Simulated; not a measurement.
# Photoemission of amorphous Li3PO4, part 2 of 8

Wanted: XPS lines and valence band of amorphous Li3PO4, from a random start taken through short hot and cool dynamics.

DFT, PBE, plane-wave PAW, scalar-relativistic; PAW set soft_1.

So far: Set-up; Relaxing the atoms.

## Step 3: Dynamics at 2400 K

A short run with the thermostat set to 2400 K, starting from rest and too brief to equilibrate, lets the random network rearrange; the cutoff and mesh are cut down, since only a plausible structure is wanted. It starts from the last accepted geometry of the run before, which hadn't met its force target.

Contents of input.yaml:

```yaml
crystal:
  lattice:
    - [7.5885519432, 0.0, 0.0]
    - [0.0, 7.5885519432, 0.0]
    - [0.0, 0.0, 7.5885519432]
  atoms:
    - { symbol: Li, position: [0.2595565, 0.94979082, 0.48629647] }
    - { symbol: Li, position: [0.72579367, 0.90965563, 0.49697136] }
    - { symbol: Li, position: [0.40443579, 0.39574375, -0.02414848] }
    - { symbol: Li, position: [0.26457327, 0.12956714, 0.85303626] }
    - { symbol: Li, position: [0.68271497, 0.64085336, 0.86877155] }
    - { symbol: Li, position: [-0.00663473, 0.28542705, 0.42996372] }
    - { symbol: Li, position: [0.57814245, 0.5910967, 0.48621766] }
    - { symbol: Li, position: [0.93562369, 0.68656287, 0.62639474] }
    - { symbol: Li, position: [0.64124355, 0.96199315, 0.79583405] }
    - { symbol: Li, position: [0.83479589, 0.48619869, 0.18212974] }
    - { symbol: Li, position: [0.63161826, 0.17202122, 0.12347481] }
    - { symbol: Li, position: [0.58256042, 0.20237866, 0.45908785] }
    - { symbol: Li, position: [0.96485628, 0.88123058, 0.89571134] }
    - { symbol: Li, position: [0.76994663, 0.27400972, 0.73873488] }
    - { symbol: Li, position: [0.21753228, 0.7185496, 0.04075204] }
    - { symbol: P, position: [-0.0142433, 0.79225774, 0.33471696] }
    - { symbol: P, position: [0.08528623, 0.03568678, 0.21578834] }
    - { symbol: P, position: [1.02188468, 0.47172926, 0.857751] }
    - { symbol: P, position: [0.37435205, 0.76196619, 0.74694804] }
    - { symbol: P, position: [0.67022247, 0.81790611, 0.2039625] }
    - { symbol: O, position: [0.549785, 0.17796202, 0.71399577] }
    - { symbol: O, position: [0.06905797, 0.50554032, 0.51070639] }
    - { symbol: O, position: [0.15936756, -0.02351252, 1.03709365] }
    - { symbol: O, position: [0.93327568, 0.06120035, 0.71350002] }
    - { symbol: O, position: [0.3577249, 0.70629971, 0.55429047] }
    - { symbol: O, position: [-0.03245033, 0.41908641, 0.65651708] }
    - { symbol: O, position: [0.73118219, 0.85762423, 1.01059544] }
    - { symbol: O, position: [0.6236564, 0.3852652, 0.29783693] }
    - { symbol: O, position: [0.70284147, 0.74168314, 0.65327997] }
    - { symbol: O, position: [0.85630698, 0.10524946, 0.53891375] }
    - { symbol: O, position: [0.16529069, 0.36065669, -0.06231611] }
    - { symbol: O, position: [0.7935315, 0.27291874, 0.27472817] }
    - { symbol: O, position: [0.57310552, 0.97847864, 0.28968399] }
    - { symbol: O, position: [0.43195672, 0.61750898, 0.88085343] }
    - { symbol: O, position: [0.83758536, 0.4513226, 0.93864364] }
    - { symbol: O, position: [0.11589589, 0.01411336, 0.68818782] }
    - { symbol: O, position: [0.0769608, 0.66995509, 0.8379716] }
    - { symbol: O, position: [0.03344129, 0.64715851, 0.1974631] }
    - { symbol: O, position: [0.20106287, 0.1585537, 0.32525639] }
    - { symbol: O, position: [0.50268326, 0.18064461, 0.90888803] }
kpoints:
  mp_grid: { grid: [1, 1, 1] }
scf:
  occupations: { method: fermi_dirac, width: 0.1 }
  n_extra_bands: 26
hamiltonian:
  xc: pbe
  pseudopotentials: { kind: paw, paw: { folder: soft_1 } }
output:
  forces: true
basis:
  ecutwfc: 320
md:
  timestep: 1.5
  n_steps: 495
  ensemble: nvt_langevin
  temperature: 2400
  seed: 2
```

Command:

```bash
$ dft run input.yaml --threads 8 --pin off --max-ram 23552MiB --backend cpu --events-out ev --progress --plain --runs-dir out
```

Numbers of over 12 decimals in the logs are rounded to 6 here.

Log:

```text
Warning: md: disabling space-group detection — thermal motion breaks the input geometry's symmetry, so no spatial operation reduces the k-mesh or symmetrises the density; time reversal is kept, so that k and −k are solved as one point where they differ and the mesh holds both, and exact exchange and, on two spinor components, a DFT+U term hold to it where the run has them: on two components no moment then forms, and  [...]
[...]
Crystal: 40 atoms, lattice volume = 436.995 Å³
Basis set: ecut = 320 eV, 5695 PW (Γ), exchange–correlation on 90×90×90 points (8 copies of the dense FFT grid, shifted against one another)
Bands: 121, of which v1, the nominal top of the filled ones, is band 95 counted from 1 (94 counted from 0)
Symmetry: 1 space group operations
k-points: 1
[...]
SCF iter   1: F=—  HF=-18220.124791 eV  |F-HF|=—  |Δ(HF+E_count)|=         —  Δρ=1.05e-1  dr2=5.58e1  ethr=3.10e-3  ⟨swp⟩=8.0  Hψ=587  notcnv=0  defer=7
[...]
SCF iter  15: F=-18204.192529 eV  HF=-18204.192529 eV  |F-HF|=2.07e-9  |Δ(HF+E_count)|=   1.82e-8  Δρ=1.81e-6  dr2=8.99e-9  ethr=2.11e-11  ⟨swp⟩=5.0  Hψ=371  notcnv=0
SCF 1 converged in 15 iterations: F = -18204.192529 eV  dr2 = 8.99e-9
[...]
md step     0: t =     0.00 fs  T =     0.0 K  F+E_penalty+E_count = -18204.19252903 eV  E_kin = 0.000000 eV  (15 SCF iters)
[...]
SCF iter   8: F=-18204.193217 eV  HF=-18204.193217 eV  |F-HF|=9.46e-11  |Δ(HF+E_count)|=   1.47e-8  Δρ=1.48e-6  dr2=1.08e-8  ethr=2.11e-11  ⟨swp⟩=5.0  Hψ=382  notcnv=0
SCF 2 converged in 8 iterations: F = -18204.193217 eV  dr2 = 1.08e-8
md step     1: t =     1.50 fs  T =    82.8 K  F+E_penalty+E_count = -18204.19321680 eV  E_kin = 0.428201 eV  (8 SCF iters)
[...]
SCF iter   9: F=-18204.185797 eV  HF=-18204.185797 eV  |F-HF|=5.66e-9  |Δ(HF+E_count)|=   1.36e-8  Δρ=1.48e-6  dr2=1.07e-8  ethr=2.11e-11  ⟨swp⟩=5.0  Hψ=393  notcnv=0
SCF 3 converged in 9 iterations: F = -18204.185797 eV  dr2 = 1.07e-8
md step     2: t =     3.00 fs  T =   159.0 K  F+E_penalty+E_count = -18204.18579733 eV  E_kin = 0.821985 eV  (9 SCF iters)
[... from here on, the SCF cycles and remarks between the steps are left out ...]
md step     3: t =     4.50 fs  T =   214.8 K  F+E_penalty+E_count = -18204.15856907 eV  E_kin = 1.110386 eV  (9 SCF iters)
md step     4: t =     6.00 fs  T =   249.6 K  F+E_penalty+E_count = -18204.09871466 eV  E_kin = 1.290684 eV  (9 SCF iters)
md step     5: t =     7.50 fs  T =   314.5 K  F+E_penalty+E_count = -18203.99376382 eV  E_kin = 1.625949 eV  (8 SCF iters)
md step     6: t =     9.00 fs  T =   360.2 K  F+E_penalty+E_count = -18203.84260982 eV  E_kin = 1.862249 eV  (8 SCF iters)
md step     7: t =    10.50 fs  T =   394.1 K  F+E_penalty+E_count = -18203.66237145 eV  E_kin = 2.037496 eV  (8 SCF iters)
md step     8: t =    12.00 fs  T =   424.6 K  F+E_penalty+E_count = -18203.45711634 eV  E_kin = 2.195356 eV  (9 SCF iters)
md step     9: t =    13.50 fs  T =   461.5 K  F+E_penalty+E_count = -18203.22607408 eV  E_kin = 2.386143 eV  (9 SCF iters)
md step    10: t =    15.00 fs  T =   497.4 K  F+E_penalty+E_count = -18202.99531152 eV  E_kin = 2.571705 eV  (9 SCF iters)
md step    11: t =    16.50 fs  T =   515.5 K  F+E_penalty+E_count = -18202.80755224 eV  E_kin = 2.665422 eV  (8 SCF iters)
md step    12: t =    18.00 fs  T =   515.9 K  F+E_penalty+E_count = -18202.67290375 eV  E_kin = 2.667248 eV  (8 SCF iters)
md step    13: t =    19.50 fs  T =   495.4 K  F+E_penalty+E_count = -18202.58880150 eV  E_kin = 2.561439 eV  (8 SCF iters)
md step    14: t =    21.00 fs  T =   599.1 K  F+E_penalty+E_count = -18202.55431371 eV  E_kin = 3.097514 eV  (8 SCF iters)
md step    15: t =    22.50 fs  T =   610.7 K  F+E_penalty+E_count = -18202.51934117 eV  E_kin = 3.157729 eV  (8 SCF iters)
md step    16: t =    24.00 fs  T =   571.1 K  F+E_penalty+E_count = -18202.46918033 eV  E_kin = 2.952992 eV  (8 SCF iters)
md step    17: t =    25.50 fs  T =   654.3 K  F+E_penalty+E_count = -18202.42742470 eV  E_kin = 3.383045 eV  (8 SCF iters)
md step    18: t =    27.00 fs  T =   641.8 K  F+E_penalty+E_count = -18202.37272202 eV  E_kin = 3.318417 eV  (8 SCF iters)
md step    19: t =    28.50 fs  T =   695.3 K  F+E_penalty+E_count = -18202.31114222 eV  E_kin = 3.595142 eV  (8 SCF iters)
md step    20: t =    30.00 fs  T =   712.4 K  F+E_penalty+E_count = -18202.24817424 eV  E_kin = 3.683191 eV  (10 SCF iters)
md step    21: t =    31.50 fs  T =   723.5 K  F+E_penalty+E_count = -18202.20468404 eV  E_kin = 3.740981 eV  (8 SCF iters)
md step    22: t =    33.00 fs  T =   757.6 K  F+E_penalty+E_count = -18202.17195668 eV  E_kin = 3.916952 eV  (8 SCF iters)
md step    23: t =    34.50 fs  T =   777.3 K  F+E_penalty+E_count = -18202.14240481 eV  E_kin = 4.018711 eV  (8 SCF iters)
md step    24: t =    36.00 fs  T =   820.2 K  F+E_penalty+E_count = -18202.10982900 eV  E_kin = 4.240973 eV  (8 SCF iters)
md step    25: t =    37.50 fs  T =   932.6 K  F+E_penalty+E_count = -18202.04341810 eV  E_kin = 4.822008 eV  (8 SCF iters)
md step    26: t =    39.00 fs  T =   886.4 K  F+E_penalty+E_count = -18201.90615895 eV  E_kin = 4.583298 eV  (8 SCF iters)
md step    27: t =    40.50 fs  T =   933.9 K  F+E_penalty+E_count = -18201.71156520 eV  E_kin = 4.828854 eV  (8 SCF iters)
md step    28: t =    42.00 fs  T =   967.9 K  F+E_penalty+E_count = -18201.46630181 eV  E_kin = 5.004646 eV  (8 SCF iters)
md step    29: t =    43.50 fs  T =   963.5 K  F+E_penalty+E_count = -18201.19366072 eV  E_kin = 4.981875 eV  (8 SCF iters)
md step    30: t =    45.00 fs  T =   904.8 K  F+E_penalty+E_count = -18200.93943505 eV  E_kin = 4.678233 eV  (10 SCF iters)
md step    31: t =    46.50 fs  T =   941.3 K  F+E_penalty+E_count = -18200.72251664 eV  E_kin = 4.866817 eV  (8 SCF iters)
md step    32: t =    48.00 fs  T =   889.8 K  F+E_penalty+E_count = -18200.52408272 eV  E_kin = 4.600553 eV  (8 SCF iters)
md step    33: t =    49.50 fs  T =   864.7 K  F+E_penalty+E_count = -18200.34319734 eV  E_kin = 4.470925 eV  (8 SCF iters)
md step    34: t =    51.00 fs  T =   944.4 K  F+E_penalty+E_count = -18200.20586040 eV  E_kin = 4.882998 eV  (8 SCF iters)
md step    35: t =    52.50 fs  T =   946.1 K  F+E_penalty+E_count = -18200.09175944 eV  E_kin = 4.891489 eV  (8 SCF iters)
md step    36: t =    54.00 fs  T =   872.1 K  F+E_penalty+E_count = -18200.00879306 eV  E_kin = 4.509206 eV  (8 SCF iters)
md step    37: t =    55.50 fs  T =   837.6 K  F+E_penalty+E_count = -18199.99899638 eV  E_kin = 4.330805 eV  (8 SCF iters)
md step    38: t =    57.00 fs  T =   950.5 K  F+E_penalty+E_count = -18200.05975033 eV  E_kin = 4.914677 eV  (8 SCF iters)
md step    39: t =    58.50 fs  T =  1055.0 K  F+E_penalty+E_count = -18200.18873580 eV  E_kin = 5.454591 eV  (9 SCF iters)
[...]
md step    54: t =    81.00 fs  T =  1371.8 K  F+E_penalty+E_count = -18200.21390681 eV  E_kin = 7.092673 eV  (8 SCF iters)
md step    55: t =    82.50 fs  T =  1421.7 K  F+E_penalty+E_count = -18200.04524815 eV  E_kin = 7.350808 eV  (9 SCF iters)
md step    56: t =    84.00 fs  T =  1406.1 K  F+E_penalty+E_count = -18199.85607508 eV  E_kin = 7.269962 eV  (8 SCF iters)
md step    57: t =    85.50 fs  T =  1340.7 K  F+E_penalty+E_count = -18199.66150312 eV  E_kin = 6.931897 eV  (8 SCF iters)
md step    58: t =    87.00 fs  T =  1279.4 K  F+E_penalty+E_count = -18199.49214252 eV  E_kin = 6.614818 eV  (8 SCF iters)
md step    59: t =    88.50 fs  T =  1335.8 K  F+E_penalty+E_count = -18199.39560278 eV  E_kin = 6.906574 eV  (8 SCF iters)
md step    60: t =    90.00 fs  T =  1403.6 K  F+E_penalty+E_count = -18199.40751623 eV  E_kin = 7.256979 eV  (9 SCF iters)
md step    61: t =    91.50 fs  T =  1539.6 K  F+E_penalty+E_count = -18199.55141282 eV  E_kin = 7.960358 eV  (7 SCF iters)
md step    62: t =    93.00 fs  T =  1612.8 K  F+E_penalty+E_count = -18199.74071987 eV  E_kin = 8.338941 eV  (8 SCF iters)
md step    63: t =    94.50 fs  T =  1698.3 K  F+E_penalty+E_count = -18199.91606338 eV  E_kin = 8.780901 eV  (8 SCF iters)
md step    64: t =    96.00 fs  T =  1723.3 K  F+E_penalty+E_count = -18200.09234563 eV  E_kin = 8.909960 eV  (9 SCF iters)
SCF iter   1: F=—  HF=-18200.265523 eV  |F-HF|=—  |Δ(HF+E_count)|=         —  Δρ=1.95e-3  dr2=5.00e-3  ethr=2.41e-5  ⟨swp⟩=5.0  Hψ=351  notcnv=0  defer=14
[...]
SCF iter  10: F=-18200.266466 eV  HF=-18200.266466 eV  |F-HF|=1.37e-8  |Δ(HF+E_count)|=   8.94e-9  Δρ=2.44e-6  dr2=2.21e-8  ethr=2.11e-11  ⟨swp⟩=5.0  Hψ=398  notcnv=0
SCF 66 converged in 10 iterations: F = -18200.266466 eV  dr2 = 2.21e-8
[...]
md step    65: t =    97.50 fs  T =  1759.1 K  F+E_penalty+E_count = -18200.26646558 eV  E_kin = 9.095485 eV  (10 SCF iters)
SCF iter   1: F=—  HF=-18200.341700 eV  |F-HF|=—  |Δ(HF+E_count)|=         —  Δρ=1.88e-3  dr2=5.16e-3  ethr=2.63e-5  ⟨swp⟩=4.0  Hψ=327  notcnv=0  defer=14
[...]
SCF iter  10: F=-18200.342993 eV  HF=-18200.342993 eV  |F-HF|=4.39e-9  |Δ(HF+E_count)|=   1.04e-8  Δρ=1.78e-6  dr2=1.10e-8  ethr=2.11e-11  ⟨swp⟩=5.0  Hψ=368  notcnv=0
SCF 67 converged in 10 iterations: F = -18200.3
```

It took 12 min on 8 threads of Arm Neoverse N1, shared host; peak memory 0.48 GiB.

Rows from the run:

| time (fs) | T (K) | potential (meV/atom) |
| --- | --- | --- |
| 0.0 | 0 | 0.0 |
| 49.5 | 865 | 96.2 |
| 99.0 | 1800 | 96.2 |
| 148.5 | 2157 | 150.9 |
| 198.0 | 1919 | 200.2 |
| 247.5 | 2515 | 170.2 |
| 297.0 | 2649 | 117.9 |
| 346.5 | 2282 | 40.1 |
| 396.0 | 2147 | 29.1 |
| 445.5 | 2342 | -67.2 |
| 495.0 | 1995 | -72.8 |
| 544.5 | 2701 | -62.4 |
| 594.0 | 2682 | -83.5 |
| 643.5 | 2648 | -123.4 |
| 693.0 | 2366 | -104.5 |
| 742.5 | 2398 | -185.3 |

Mean square displacement at the end: Li 8.3 Å², P 1.9 Å², O 2.9 Å².

Positions (Å) and forces (eV/Å) at 742.5 fs:

```xyz
40
Lattice="7.589 0.000 0.000 0.000 7.589 0.000 0.000 0.000 7.589" Properties=species:S:1:pos:R:3:forces:R:3 pbc="T T T"
Li    2.063    5.625    2.289    1.285   -0.326    0.161
Li    4.094    8.942    3.655    0.531    0.480   -0.669
Li    0.435    3.903    1.392    2.140    1.244    2.265
Li    4.952    1.417    6.888   -1.769    0.253   -0.588
Li    5.575    6.041    5.118    0.414    1.189    0.227
Li    1.786    0.074    3.097   -0.908    0.628   -0.309
Li    0.753    3.793    4.143    0.043    0.126    0.532
Li    7.835    6.919    7.756    0.558   -0.618   -0.033
Li    2.316   11.520    6.688    1.280    0.319    0.220
Li    5.312    3.223    1.011   -0.768   -0.966    0.959
Li    7.363    1.002   -1.585    0.027   -0.800   -0.707
Li    3.972    4.162    3.105    0.142    0.063    0.131
Li    9.665    9.328    6.195    0.358   -0.674   -0.511
Li    5.099    3.962    5.458   -1.102   -1.118    0.083
Li    3.705    6.079    0.014   -0.069   -0.421    0.590
P    -0.950    6.647    2.931    6.484   -2.231   -1.996
P     2.795    2.452    1.683   -0.883   -0.782   -3.122
P     7.392    3.912    6.732    0.285    1.676   -5.274
P     2.866    6.583    4.965   -0.455    3.088    5.937
P     5.509    7.772    1.581   -2.269    5.070   -4.721
O     2.919    3.064    5.172    1.908   -0.859   -1.275
O    -1.288    5.210    2.757   -3.665   -2.653    2.020
O     3.183    2.133    7.585   -0.972    0.781    4.192
O     6.979   -0.216    4.206   -1.173   -0.071    0.149
O     2.124    5.614    4.220   -4.286   -5.477   -3.750
O     0.050    2.733    5.627    1.622   -0.179    2.615
O     6.343    8.171    7.518   -0.259   -2.298    3.311
O     4.136    4.517    1.206   -1.433    0.897    0.478
O     3.643    7.283    3.864    0.619    1.387   -0.390
O     5.542    1.567    2.316    0.081   -1.225   -0.669
O     0.858    4.891   -0.345    1.374    0.026   -0.669
O     2.586    4.351    1.011    1.727   -0.554    1.444
O     4.039    7.464    1.058    2.679   -0.301    1.529
O     3.866    5.795    5.881    0.722    0.293   -0.131
O     6.862    3.485    8.055   -3.814   -2.589   -1.431
O     1.746   -0.121    5.918    2.818   -1.040   -1.971
O    -0.865    4.796    5.615   -2.045    0.405    1.190
O     0.554    6.232    2.078   -2.146    3.901    0.219
O     1.360    1.951    2.240    1.587    0.995   -1.220
O     4.286    2.156    5.147   -0.667    2.359    1.185
```

The pair distribution g(r) has structure finer than the step of the table below, so its rows give means over 0.25 Å, whole bins alone (the curve runs from 0.0332 to 5.28 Å). Peaks (Å: height): O–O 2.623: 1.62, 2.888: 1.77, 3.353: 1.89, 4.084: 1.47; O–Li 1.760: 3.17, 2.158: 1.87, 3.951: 1.80, 5.080: 1.22; O–P 1.560: 10.2, 3.884: 2.04, 4.814: 1.98; Li–Li 2.556: 2.49, 2.955: 1.73, 3.220: 1.63, 4.947: 1.78; Li–P 2.490: 1.83, 2.756: 4.02, 2.955: 3.30, 3.220: 2.69.

From the last frames. Pair distribution g(r) against r; means over each step:

| r (Å) | O–O | O–Li | O–P | Li–Li | Li–P |
| --- | --- | --- | --- | --- | --- |
| 1.00 | 0 | 0 | 0 | 0 | 0 |
| 1.25 | 0 | 0 | 0.0177 | 0 | 0 |
| 1.50 | 0.475 | 0.263 | 5.90 | 0 | 0 |
| 1.75 | 0.0887 | 2.33 | 2.69 | 0 | 0 |
| 2.00 | 0 | 1.70 | 0.315 | 0.0751 | 0 |
| 2.25 | 0.578 | 1.65 | 0.0954 | 0.613 | 0.530 |
| 2.50 | 1.13 | 1.12 | 0.224 | 1.40 | 1.16 |
| 2.75 | 1.36 | 0.663 | 0.0892 | 1.01 | 2.44 |
| 3.00 | 1.33 | 0.653 | 0.971 | 1.13 | 2.19 |
| 3.25 | 1.23 | 0.672 | 0.721 | 1.30 | 1.44 |
| 3.50 | 1.16 | 0.776 | 0.862 | 1.33 | 1.23 |
| 3.75 | 0.933 | 1.24 | 1.25 | 0.834 | 0.850 |
| 4.00 | 0.895 | 1.45 | 1.22 | 0.786 | 0.519 |
| 4.25 | 1.16 | 1.12 | 1.25 | 0.871 | 0.681 |
| 4.50 | 0.757 | 0.885 | 1.30 | 0.813 | 0.875 |
| 4.75 | 0.899 | 0.811 | 1.14 | 1.03 | 0.818 |
| 5.00 | 0.939 | 0.942 | 0.964 | 1.19 | 0.926 |

Beyond half the shortest lattice vector, 3.8 Å, g(r) counts periodic images.

Numbers from this step:

| Quantity | Value |
| --- | --- |
| free energy | -18211.6065 eV |
| Fermi energy | 4.889 eV |
| gap by band count | 2.742 eV |
| symmetry operations | 1 |

(Part 2 of 8 ends here.)

[Logs are printed without paths, hosts, clocks, repeated set-up lines and the standing remarks that a program may print on its own settings, such as how far it seeks lower states.]

[Hosts, paths, dates, database ids (printed as entryN), source tags and the programs' standing remarks are cut or masked in the printed files.]

[Maps of the electrostatic potential energy from the program leave out the sawtooth potential of an applied field or a dipole correction, so their vacuum need not be flat; work functions include it.]
